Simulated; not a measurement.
**(AlP)1(GaAs)3 [001] superlattice, started as zinc blende: phonon inputs changed**

Wanted: the effect of changed and faulty phonon settings on (AlP)1(GaAs)3 [001] superlattice, started as zinc blende.

Method: DFT LDA, scalar-relativistic, plane waves, PAW.

The structure was built from a prototype and need not be the compound's stable phase.

**1. Starting point**

It takes space group Pmm2 (No. 25, orthorhombic). Conventional cell: a = 3.932 Å, b = 3.932 Å, c = 11.105 Å, α = 90.00°, β = 90.00°, γ = 90.00°. Al has 2 P at 2.37 Å and 2 As at 2.42 Å nearest. Nearest to As lie 4 Ga at 2.42 Å. Nearest to As lie 2 Ga at 2.42 Å and 2 Al at 2.42 Å. Nearest to Ga lie 2 P at 2.37 Å and 2 As at 2.42 Å. Ga has 4 As at 2.42 Å nearest. Farther neighbours are not listed.

**2. Zone-centre response**

The cell comes from relaxations at this level that are not shown. The zone centre is the only wavevector solved here; it holds the modes that light can see, as far as symmetry allows. The response to a homogeneous field gives the Born charges and the dielectric tensor, and its change with displacement the Raman tensors.

File input.yaml:

```yaml
crystal:
  lattice:
    - [2.7804404566, 2.7804404566, 0.0]
    - [-2.7801716061, 2.7801716061, 0.0]
    - [0.0, 0.0, 11.1046586085]
  atoms:
    - { symbol: Al, position: [0.0, 0.0, 0.006405535] }
    - { symbol: As, position: [0.0, 0.5, 0.3711261851] }
    - { symbol: As, position: [0.5, 1.0, 0.6246797884] }
    - { symbol: As, position: [0.0, 0.5, 0.8787554878] }
    - { symbol: Ga, position: [0.5, 0.5, 0.2441482473] }
    - { symbol: Ga, position: [0.0, 0.0, 0.4978462375] }
    - { symbol: Ga, position: [0.5, 0.5, 0.7516753926] }
    - { symbol: P, position: [0.5, 1.0, 0.1253631264] }
kpoints:
  mp_grid: { grid: [8, 8, 2] }
hamiltonian:
  xc: lda
scf:
  occupations: { method: fixed }
output:
  eigenvalues: true
phonons:
  method: dfpt
  dielectric: true
  rigid_motions: translations
  raman: true
```

The run is started by

```bash
$ dft run input.yaml --threads 8 --pin off --max-ram 14336MiB --backend cpu --events-out ev --progress --plain --runs-dir out
```

Numbers of over 12 decimals in the logs are rounded to 6 here.

The program printed:

```text
Engine: dft, x86_64-unknown-linux-gnu
Pseudopotentials: kind: paw
Pseudopotential: Al, paw, valence charge 3, recommended cutoff 420 eV (normal), Al.paw
Pseudopotential: As, paw, valence charge 15, recommended cutoff 420 eV (normal), As.paw
Pseudopotential: Ga, paw, valence charge 13, recommended cutoff 420 eV (normal), Ga.paw
Pseudopotential: P, paw, valence charge 5, recommended cutoff 420 eV (normal), P.paw
Functional definition: SPW92
  exchange = slater_x
  correlation = pw_c
Crystal: 8 atoms, lattice volume = 171.680 Å³
Basis set: ecut = 420 eV, 3413 PW (Γ), exchange–correlation on 54×54×150 points (8 copies of the dense FFT grid, shifted against one another)
Bands: 56, of which v1, the nominal top of the filled ones, is band 46 counted from 1 (45 counted from 0)
Symmetry: 4 space group operations
k-points: 68 of 128 (irreducible under 1 space group operation, time reversal used)
Non-local potential: Al, projectors of the file, l = 0: 2, l = 1: 2, l = 2: 1
Non-local potential: As, projectors of the file, l = 0: 2, l = 1: 2, l = 2: 3, l = 3: 1
Non-local potential: Ga, projectors of the file, l = 0: 2, l = 1: 2, l = 2: 3, l = 3: 1
Non-local potential: P, projectors of the file, l = 0: 2, l = 1: 2, l = 2: 2
PAW form: soft (Blöchl's): semilocal exchange-correlation on the pseudo side does not see the compensation charge
PAW frozen core: Al, regenerated for the run's functional, and the local potential with it (the file was generated under x = pbe(κ = 0.804, μ = 0.219515), c = pbe(β = 0.066725))
PAW frozen core: As, regenerated for the run's functional, and the local potential with it (the file was generated under x = pbe(κ = 0.804, μ = 0.219515), c = pbe(β = 0.066725))
PAW frozen core: Ga, regenerated for the run's functional, and the local potential with it (the file was generated under x = pbe(κ = 0.804, μ = 0.219515), c = pbe(β = 0.066725))
PAW frozen core: P, regenerated for the run's functional, and the local potential with it (the file was generated under x = pbe(κ = 0.804, μ = 0.219515), c = pbe(β = 0.066725))
PAW one-centre angular grid: Al, 110 points (default); XC on 64 Gauss nodes
PAW one-centre angular grid: As, 590 points (default); XC on 64 Gauss nodes
PAW one-centre angular grid: Ga, 590 points (default); XC on 64 Gauss nodes
PAW one-centre angular grid: P, 110 points (default); XC on 64 Gauss nodes
Initial density: superposition of atomic densities (neutral atoms: chi_scale 0, normalization atom), corrected by the library's trained network
Initial wavefunctions: pseudopotential atomic-orbital guess
Functional: x = slater, c = lda
SCF iter   1: F=—  HF=-26683.850616 eV  |F-HF|=—  |Δ(HF+E_count)|=         —  Δρ=5.17e-3  dr2=4.52e-2  ethr=1.77e-3  ⟨swp⟩=5.3  Hψ=12560  notcnv=0  defer=480
preconditioner: auto → Resta (q_TF=auto, 2.459 Å⁻¹)  ε∞=3.7  [insulator: Δε(μ)=0.992 eV  Ē_g=13.668 eV  n_scr=48 (ndim 8)  ℏωp=22.3 eV  f_vac=0.034  ε∞_Penn≈3.7]
SCF iter   2: F=—  HF=-26683.834504 eV  |F-HF|=—  |Δ(HF+E_count)|=   1.61e-2  Δρ=2.80e-3  dr2=8.29e-3  ethr=4.91e-5  ⟨swp⟩=2.4  Hψ=5174  notcnv=0  defer=544
SCF iter   3: F=—  HF=-26683.833116 eV  |F-HF|=—  |Δ(HF+E_count)|=   1.39e-3  Δρ=7.74e-4  dr2=1.54e-3  ethr=9.01e-6  ⟨swp⟩=3.3  Hψ=5745  notcnv=0  defer=543
SCF iter   4: F=—  HF=-26683.832920 eV  |F-HF|=—  |Δ(HF+E_count)|=   1.97e-4  Δρ=2.48e-4  dr2=1.11e-4  ethr=1.67e-6  ⟨swp⟩=2.2  Hψ=5799  notcnv=0  defer=542
SCF iter   5: F=—  HF=-26683.832893 eV  |F-HF|=—  |Δ(HF+E_count)|=   2.70e-5  Δρ=1.08e-4  dr2=1.68e-5  ethr=1.20e-7  ⟨swp⟩=2.0  Hψ=5872  notcnv=0  defer=495
SCF iter   6: F=—  HF=-26683.832896 eV  |F-HF|=—  |Δ(HF+E_count)|=   3.27e-6  Δρ=2.92e-5  dr2=2.10e-6  ethr=1.83e-8  ⟨swp⟩=2.0  Hψ=5599  notcnv=0  defer=469
SCF iter   7: F=—  HF=-26683.832894 eV  |F-HF|=—  |Δ(HF+E_count)|=   1.61e-6  Δρ=8.70e-6  dr2=1.90e-7  ethr=2.29e-9  ⟨swp⟩=2.0  Hψ=6685  notcnv=0  defer=455
SCF iter   8: F=—  HF=-26683.832894 eV  |F-HF|=—  |Δ(HF+E_count)|=   2.05e-8  Δρ=2.69e-6  dr2=1.41e-8  ethr=2.06e-10  ⟨swp⟩=2.4  Hψ=6691  notcnv=0  defer=453
SCF iter   9: F=—  HF=-26683.832894 eV  |F-HF|=—  |Δ(HF+E_count)|=   2.10e-9  Δρ=6.67e-7  dr2=7.35e-10  ethr=1.53e-11  ⟨swp⟩=2.5  Hψ=6599  notcnv=0  defer=453
SCF iter  10: F=—  HF=-26683.832894 eV  |F-HF|=—  |Δ(HF+E_count)|=  1.09e-11  Δρ=3.23e-7  dr2=1.45e-10  ethr=1.00e-12  ⟨swp⟩=16.4  Hψ=27502  notcnv=0
SCF iter  11: F=-26683.832894 eV  HF=-26683.832894 eV  |F-HF|=1.46e-11  |Δ(HF+E_count)|=  6.55e-11  Δρ=1.11e-7  dr2=2.22e-11  ethr=1.00e-12  ⟨swp⟩=6.0  Hψ=18776  notcnv=0
SCF 1 converged in 11 iterations: F = -26683.832894 eV  dr2 = 2.22e-11
  greatest PAW one-centre occupation: 0.999 electrons in one spin orbital (limit 2), on the As atom at site 2 (counted from 0), in its partial waves of l = 2
DFPT response loops at Γ: preconditioner auto → Resta (q_TF=auto, 2.459 Å⁻¹)  ε∞=7.7 (no band partly filled); β = 1.00, the filter's whole step (`scf.mixing.beta` (0.50) is not read by the response loops at its default; to damp them type it under 1.00, their step now; it binds the ground state too); Broyden in place of MSR1
── the response to a field inside a basis, on 14×14×6 k-points: an SCF that follows is theirs, and a resumed run solves both again ──
Bands: 47, of which v1, the nominal top of the filled ones, is band 46 counted from 1 (45 counted from 0)
k-points: 147
Initial density: handed on by an earlier stage of this run
Initial wavefunctions: pseudopotential atomic-orbital guess (no wavefunctions were taken with the density)
Eigensolver: Dense (147 Hₖ)
SCF iter   1: F=—  HF=-26683.559830 eV  |F-HF|=—  |Δ(HF+E_count)|=         —  Δρ=5.48e-4  dr2=2.50e-4  ethr=1.00e-1
preconditioner: auto → Resta (q_TF=auto, 2.459 Å⁻¹)  ε∞=4.5  [insulator: Δε(μ)=1.051 eV  Ē_g=11.859 eV  n_scr=48 (ndim 8)  ℏωp=22.3 eV  f_vac=0.025  ε∞_Penn≈4.5]
SCF iter   2: F=—  HF=-26683.559810 eV  |F-HF|=—  |Δ(HF+E_count)|=   2.01e-5  Δρ=2.86e-4  dr2=6.81e-5  ethr=2.71e-7
SCF iter   3: F=—  HF=-26683.559820 eV  |F-HF|=—  |Δ(HF+E_count)|=   1.02e-5  Δρ=1.11e-4  dr2=1.36e-5  ethr=7.40e-8
SCF iter   4: F=—  HF=-26683.559818 eV  |F-HF|=—  |Δ(HF+E_count)|=   1.70e-6  Δρ=2.05e-5  dr2=8.63e-7  ethr=1.48e-8
SCF iter   5: F=—  HF=-26683.559818 eV  |F-HF|=—  |Δ(HF+E_count)|=   1.55e-7  Δρ=7.73e-6  dr2=1.31e-7  ethr=9.38e-10
SCF iter   6: F=—  HF=-26683.559818 eV  |F-HF|=—  |Δ(HF+E_count)|=   2.06e-8  Δρ=2.08e-6  dr2=1.28e-8  ethr=1.42e-10
SCF iter   7: F=—  HF=-26683.559818 eV  |F-HF|=—  |Δ(HF+E_count)|=   1.18e-9  Δρ=7.69e-7  dr2=1.54e-9  ethr=1.39e-11
SCF iter   8: F=—  HF=-26683.559818 eV  |F-HF|=—  |Δ(HF+E_count)|=  6.91e-11  Δρ=2.92e-7  dr2=1.38e-10  ethr=1.68e-12
SCF iter   9: F=-26683.559818 eV  HF=-26683.559818 eV  |F-HF|=1.09e-10  |Δ(HF+E_count)|=  2.18e-11  Δρ=1.60e-7  dr2=3.02e-11  ethr=1.00e-12
SCF 1 converged in 9 iterations: F = -26683.559818 eV  dr2 = 3.02e-11
DFPT response loops at Γ: preconditioner auto → Resta (q_TF=auto, 2.459 Å⁻¹)  ε∞=7.6 (no band partly filled); β = 1.00, the filter's whole step (`scf.mixing.beta` (0.50) is not read by the response loops at its default; to damp them type it under 1.00, their step now; it binds the ground state too); Broyden in place of MSR1
DFPT response loops at Γ: mixed as the last ones told, above
WARN: field response: ε∞ stands inside a basis, on 14×14×6 points; the force constants stand on the 8×8×2 k-mesh, whose period is 7.82 times the interband length at k = (0.0000, 0.0000, 0.0000), direct gap 1.002 eV, under 14: take them and everything formed from them as unconverged, and compare with a denser kpoints.mp_grid
SCF converged after 11 iterations
Free energy (F): -26683.832894 eV
Harris-Foulkes:  -26683.832894 eV  (|F-HF|=1.46e-11)
Internal energy: -26683.832894 eV  (E = F + TS)
E sigma→0 (E₀):  -26683.832894 eV
Fermi energy:    7.548142 eV
--- Per-component energies (eV) ---
  E_band       = -969.590232
  E_kinetic    = 757.293163
  E_local      = -14095.989160  (includes V_loc(G=0)·N_el)
  E_nonlocal   = -668.969486
  E_hartree    = 7060.012724
  E_xc         = -545.824026
  E_vxc        = -507.359205  (∫ρ·V_xc dr)
  E_paw        = -11983.821460  (= ΣΔE_a)
  E_vpaw       = -574.590484  (= ΣTr[D̂ρ^β])
  E_aug_tail   = -0.000348  (compensation charges beyond the density's cutoff)
  E_ewald      = -7218.118498
  E_core_change = 11.584198  (= ΣΔE_core)
  E_smearing   = -0.000000  (= −TS)
  E_closure    = -0.000000  (closes the sum)
  Σ components = -26683.832894   (vs F -26683.832894, Δ=0.00e0)
--- Band table (eV; the first three rows and the last of 68) ---
  k-point 0: bands = [... 42 lower, 6.0034, 7.4805, 7.5449, 7.5481, 8.5506, 8.8396, 9.2173, 9.5381, ... 6 higher]
  k-point 1: bands = [... 42 lower, 6.7164, 6.7174, 7.0610, 7.0650, 8.8246, 8.9872, 9.7602, 9.8336, ... 6 higher]
  k-point 2: bands = [... 42 lower, 6.0754, 6.3263, 7.1066, 7.4901, 9.0587, 9.4708, 9.9247, 10.1226, ... 6 higher]
  k-point 67: bands = [... 42 lower, 4.4233, 4.4253, 4.4937, 4.5482, 9.6550, 9.9104, 10.0697, 10.1695, ... 6 higher]
--- Phonons (Γ-DFPT): 16 representative perturbations + reference, on 68 of 128 k-points (Σ response iterations 60) ---
  k mesh reduced under 1 symmetry operation, with k and −k counted as one. Each operation leaves every solved perturbation unchanged. A smaller set is not considered because the run solves the response to a homogeneous field
  ASR residual: 9.092e-5 → 0.000e0 eV/Å²; symmetrization residual: 2.224e-5 eV/Å²
  ASR residual per site (eV/Å²): 9.09e-5 4.25e-5 4.48e-5 3.22e-5 2.87e-5 1.54e-5 2.62e-5 2.33e-5
  Γ frequencies (cm⁻¹): 0.00 0.00 0.00 68.53 69.96 72.46 76.05 90.67 109.55 134.61 155.64 237.56 255.48 258.04 258.40 260.56 266.39 267.08 275.76 312.08 328.54 363.67 416.75 419.92
  ε∞ (high-frequency dielectric tensor):
       11.859237     0.048793     0.000000
        0.048793    11.859237    -0.000000
        0.000000    -0.000000    11.694020
  ε⁰ (static dielectric tensor: ions relaxed, cell fixed):
       13.777326     0.033785     0.000000
        0.033785    13.777326     0.000000
        0.000000     0.000000    13.643748
  ε⁰ − ε∞ (ionic part):
        1.918090    -0.015008     0.000000
       -0.015008     1.918090     0.000000
        0.000000     0.000000     1.949728
  softest optical mode at Γ: 68.53 cm⁻¹; the repairs (sum rule, projections) moved no ω² at Γ by more than (2.51 cm⁻¹)²
  Born effective charges Z* (e; rows j = field, columns β = displacement):
    site 0:
         2.06315   -0.01329    0.00000
        -0.01329    2.06315   -0.00000
         0.00000   -0.00000    2.36225
    site 1:
        -1.91832   -0.08166    0.00000
        -0.08166   -1.91832   -0.00000
         0.00000    0.00000   -1.88719
    site 2:
        -1.94294    0.04218   -0.00000
         0.04218   -1.94294    0.00000
        -0.00000    0.00000   -1.85105
    site 3:
        -2.04482   -0.00434    0.00000
        -0.00434   -2.04482    0.00000
         0.00000    0.00000   -2.28980
    site 4:
         2.15749    0.06491    0.00000
         0.06491    2.15749   -0.00000
        -0.00000   -0.00000    2.12276
    site 5:
         2.00511    0.02426    0.00000
         0.02426    2.00511   -0.00000
         0.00000   -0.00000    1.87171
    site 6:
         2.07512   -0.06286   -0.00000
        -0.06286    2.07512   -0.00000
         0.00000   -0.00000    2.06771
    site 7:
        -2.39480    0.03080   -0.00000
         0.03080   -2.39480    0.00000
        -0.00000    0.00000   -2.39638
  Z* charge neutrality: 4.991e-2 e pre-enforcement
  solved inside a basis spanned on kpoints, on 14×14×6 k-points transformed towards the longest dipole: ε∞ is read to err by 8.6e-2, Z* by 3.4e-2 e (field_mesh: kpoints solves on kpoints); Z* is corrected for what the basis lacks
  Raman tensors (in the event stream and the table raman_tensors.tsv): an entry may err by 3.4e0 Å², one of the second-order susceptibility by 2.3e1 pm/V (basis, points and sum rule); their sum over the sites missed zero by 7.679e-3 Å² ahead of its enforcement
  optical modes at Γ without the LO–TO term, one row a degenerate level:
      ω (cm⁻¹)  modes    IR ((D/Å)²/amu)  static Raman (Å⁴/amu)  depolarisation
         68.53      1             0.0029                 4.6718           0.750
         69.96      1             0.0016                 0.3369           0.750
         72.46      1             0.0019                 1.1560           0.750
         76.05      1             0.0186                 0.7570           0.750
         90.67      1             0.0022                 2.0069           0.750
        109.55      1             0.0429                 6.8322           0.750
        134.61      1             0.0109               107.6904           0.004
        155.64      1             0.0120                 3.1911           0.740
        237.56      1             0.5630               109.6017           0.117
        255.48      1             0.4790               117.0009           0.750
        258.04      1             0.0775                 6.6360           0.750
        258.40      1             0.0005                 4.6516           0.750
        260.56      1             0.3353                10.7987           0.604
        266.39      1             4.4620               361.6570           0.750
        267.08      1             6.5967               647.2761           0.750
        275.76      1             6.5372               795.8858           0.742
        312.08      1             0.1588                42.7246           0.005
        328.54      1             1.3400               274.6181           0.750
        363.67      1             9.9611               602.6567           0.750
        416.75      1             9.2628               386.3947           0.113
        419.92      1             8.6057               153.6894           0.750
  optical modes at Γ + LO–TO along q̂ = [1.0000, 0.0000, 0.0000]:
      ω (cm⁻¹)  modes    IR ((D/Å)²/amu)  static Raman (Å⁴/amu)  depolarisation
         68.54      1             0.0025                 4.9165           0.750
         69.96      1             0.0014                 0.3982           0.750
         72.47      1             0.0016                 1.2678           0.750
         76.10      1             0.0161                 1.1138           0.750
         90.68      1             0.0019                 1.8473           0.750
        109.64      1             0.0368                 5.8823           0.750
        134.61      1             0.0109               107.6904           0.004
        155.64      1             0.0120                 3.1911           0.740
        237.56      1             0.5630               109.6017           0.117
        255.70      1             0.2714                90.4818           0.750
        258.07      1             0.0448                 4.6745           0.750
        258.40      1             0.0003                 4.5083           0.750
        260.56      1             0.3353                10.7987           0.604
        266.65      1             5.2203               464.1837           0.750
        275.76      1             6.5372               795.8858           0.742
        276.22      1             4.7062               895.4436           0.750
        312.08      1             0.1588                42.7246           0.005
        329.49      1             0.9852               316.7721           0.750
        370.77      1            10.9243              1136.9817           0.750
        416.75      1             9.2628               386.3947           0.113
        426.34      1             9.3798               543.7717           0.750
  optical modes at Γ + LO–TO along q̂ = [0.0000, 1.0000, 0.0000]:
      ω (cm⁻¹)  modes    IR ((D/Å)²/amu)  static Raman (Å⁴/amu)  depolarisation
         68.54      1             0.0025                 4.9165           0.750
         69.96      1             0.0014                 0.3982           0.750
         72.47      1             0.0016                 1.2678           0.750
         76.10      1             0.0161                 1.1138           0.750
         90.68      1             0.0019                 1.8473           0.750
        109.64      1             0.0368                 5.8823           0.750
        134.61      1             0.0109               107.6904           0.004
        155.64      1             0.0120                 3.1911           0.740
        237.56      1             0.5630               109.6017           0.117
        255.70      1             0.2714                90.4818           0.750
        258.07      1             0.0448                 4.6745           0.750
        258.40      1             0.0003                 4.5083           0.750
        260.56      1             0.3353                10.7987           0.604
        266.65      1             5.2203               464.1837           0.750
        275.76      1             6.5372               795.8858           0.742
        276.22      1             4.7062               895.4436           0.750
        312.08      1             0.1588                42.7246           0.005
        329.49      1             0.9852               316.7721           0.750
        370.77      1            10.9243              1136.9817           0.750
        416.75      1             9.2628               386.3947           0.113
        426.34      1             9.3798               543.7717           0.750
  optical modes at Γ + LO–TO along q̂ = [0.0000, 0.0000, 1.0000]:
      ω (cm⁻¹)  modes    IR ((D/Å)²/amu)  static Raman (Å⁴/amu)  depolarisation
         68.53      1             0.0029                 4.6718           0.750
         69.96      1             0.0016                 0.3369           0.750
         72.46      1             0.0019                 1.1560           0.750
         76.05      1             0.0186                 0.7570           0.750
         90.67      1             0.0022                 2.0069           0.750
        109.55      1             0.0429                 6.8322           0.750
        134.64      1             0.0074               106.7939           0.004
        155.67      1             0.0080                 2.4853           0.742
        238.41      1             0.2549               103.7455           0.119
        255.48      1             0.4790               117.0009           0.750
        258.04      1             0.0775                 6.6360           0.750
        258.40      1             0.0005                 4.6516           0.750
        260.92      1             0.0901                 6.0129           0.531
        266.39      1             4.4620               361.6570           0.750
        267.08      1             6.5967               647.2761           0.750
        287.27      1             5.5417              1396.9080           0.743
        312.42      1             0.2595                66.8903           0.148
        328.54      1             1.3400               274.6181           0.750
        363.67      1             9.9611               602.6567           0.750
        419.92      1             8.6057               153.6894           0.750
        429.31      1            10.7184               991.2139           0.395
```

Run time: 17 min. Hardware: 8 threads of Intel Xeon Platinum 8488C (Sapphire Rapids), shared host; peak memory 5.4 GiB; 1.9 h of CPU time.

Numbers from this step:

| Item | Value |
| --- | --- |
| gap on the k-mesh | 1.002 eV |
| volume per atom | 21.46 Å³ |
| sum-rule residual before enforcement | 9.09e-5 eV/Å² |
| miss of the charge sum rule | 0.04991 e |
| estimated error of the dielectric tensor | 0.08639 |
| estimated error of the Born charges | 0.03441 e |
| point group | mm2 |
| highest optical mode at the zone centre (no LO-TO term) | 419.9 cm⁻¹ |
| lowest optical zone-centre mode | 68.53 cm⁻¹ |
| mean high-frequency dielectric constant | 11.80 |
| largest Born charge (third of the trace) | -2.395 e |
| mean static dielectric constant | 13.73 |
| top of the zone-centre spectrum with the field | 429.3 cm⁻¹ |

(Continued in part 2 of 2.)

[Logs are printed without paths, hosts, clocks, repeated set-up lines and the standing remarks that a program may print on its own settings, such as how far it seeks lower states.]

[Hosts, paths, dates, database ids (printed as entryN), source tags and the programs' standing remarks are cut or masked in the printed files.]
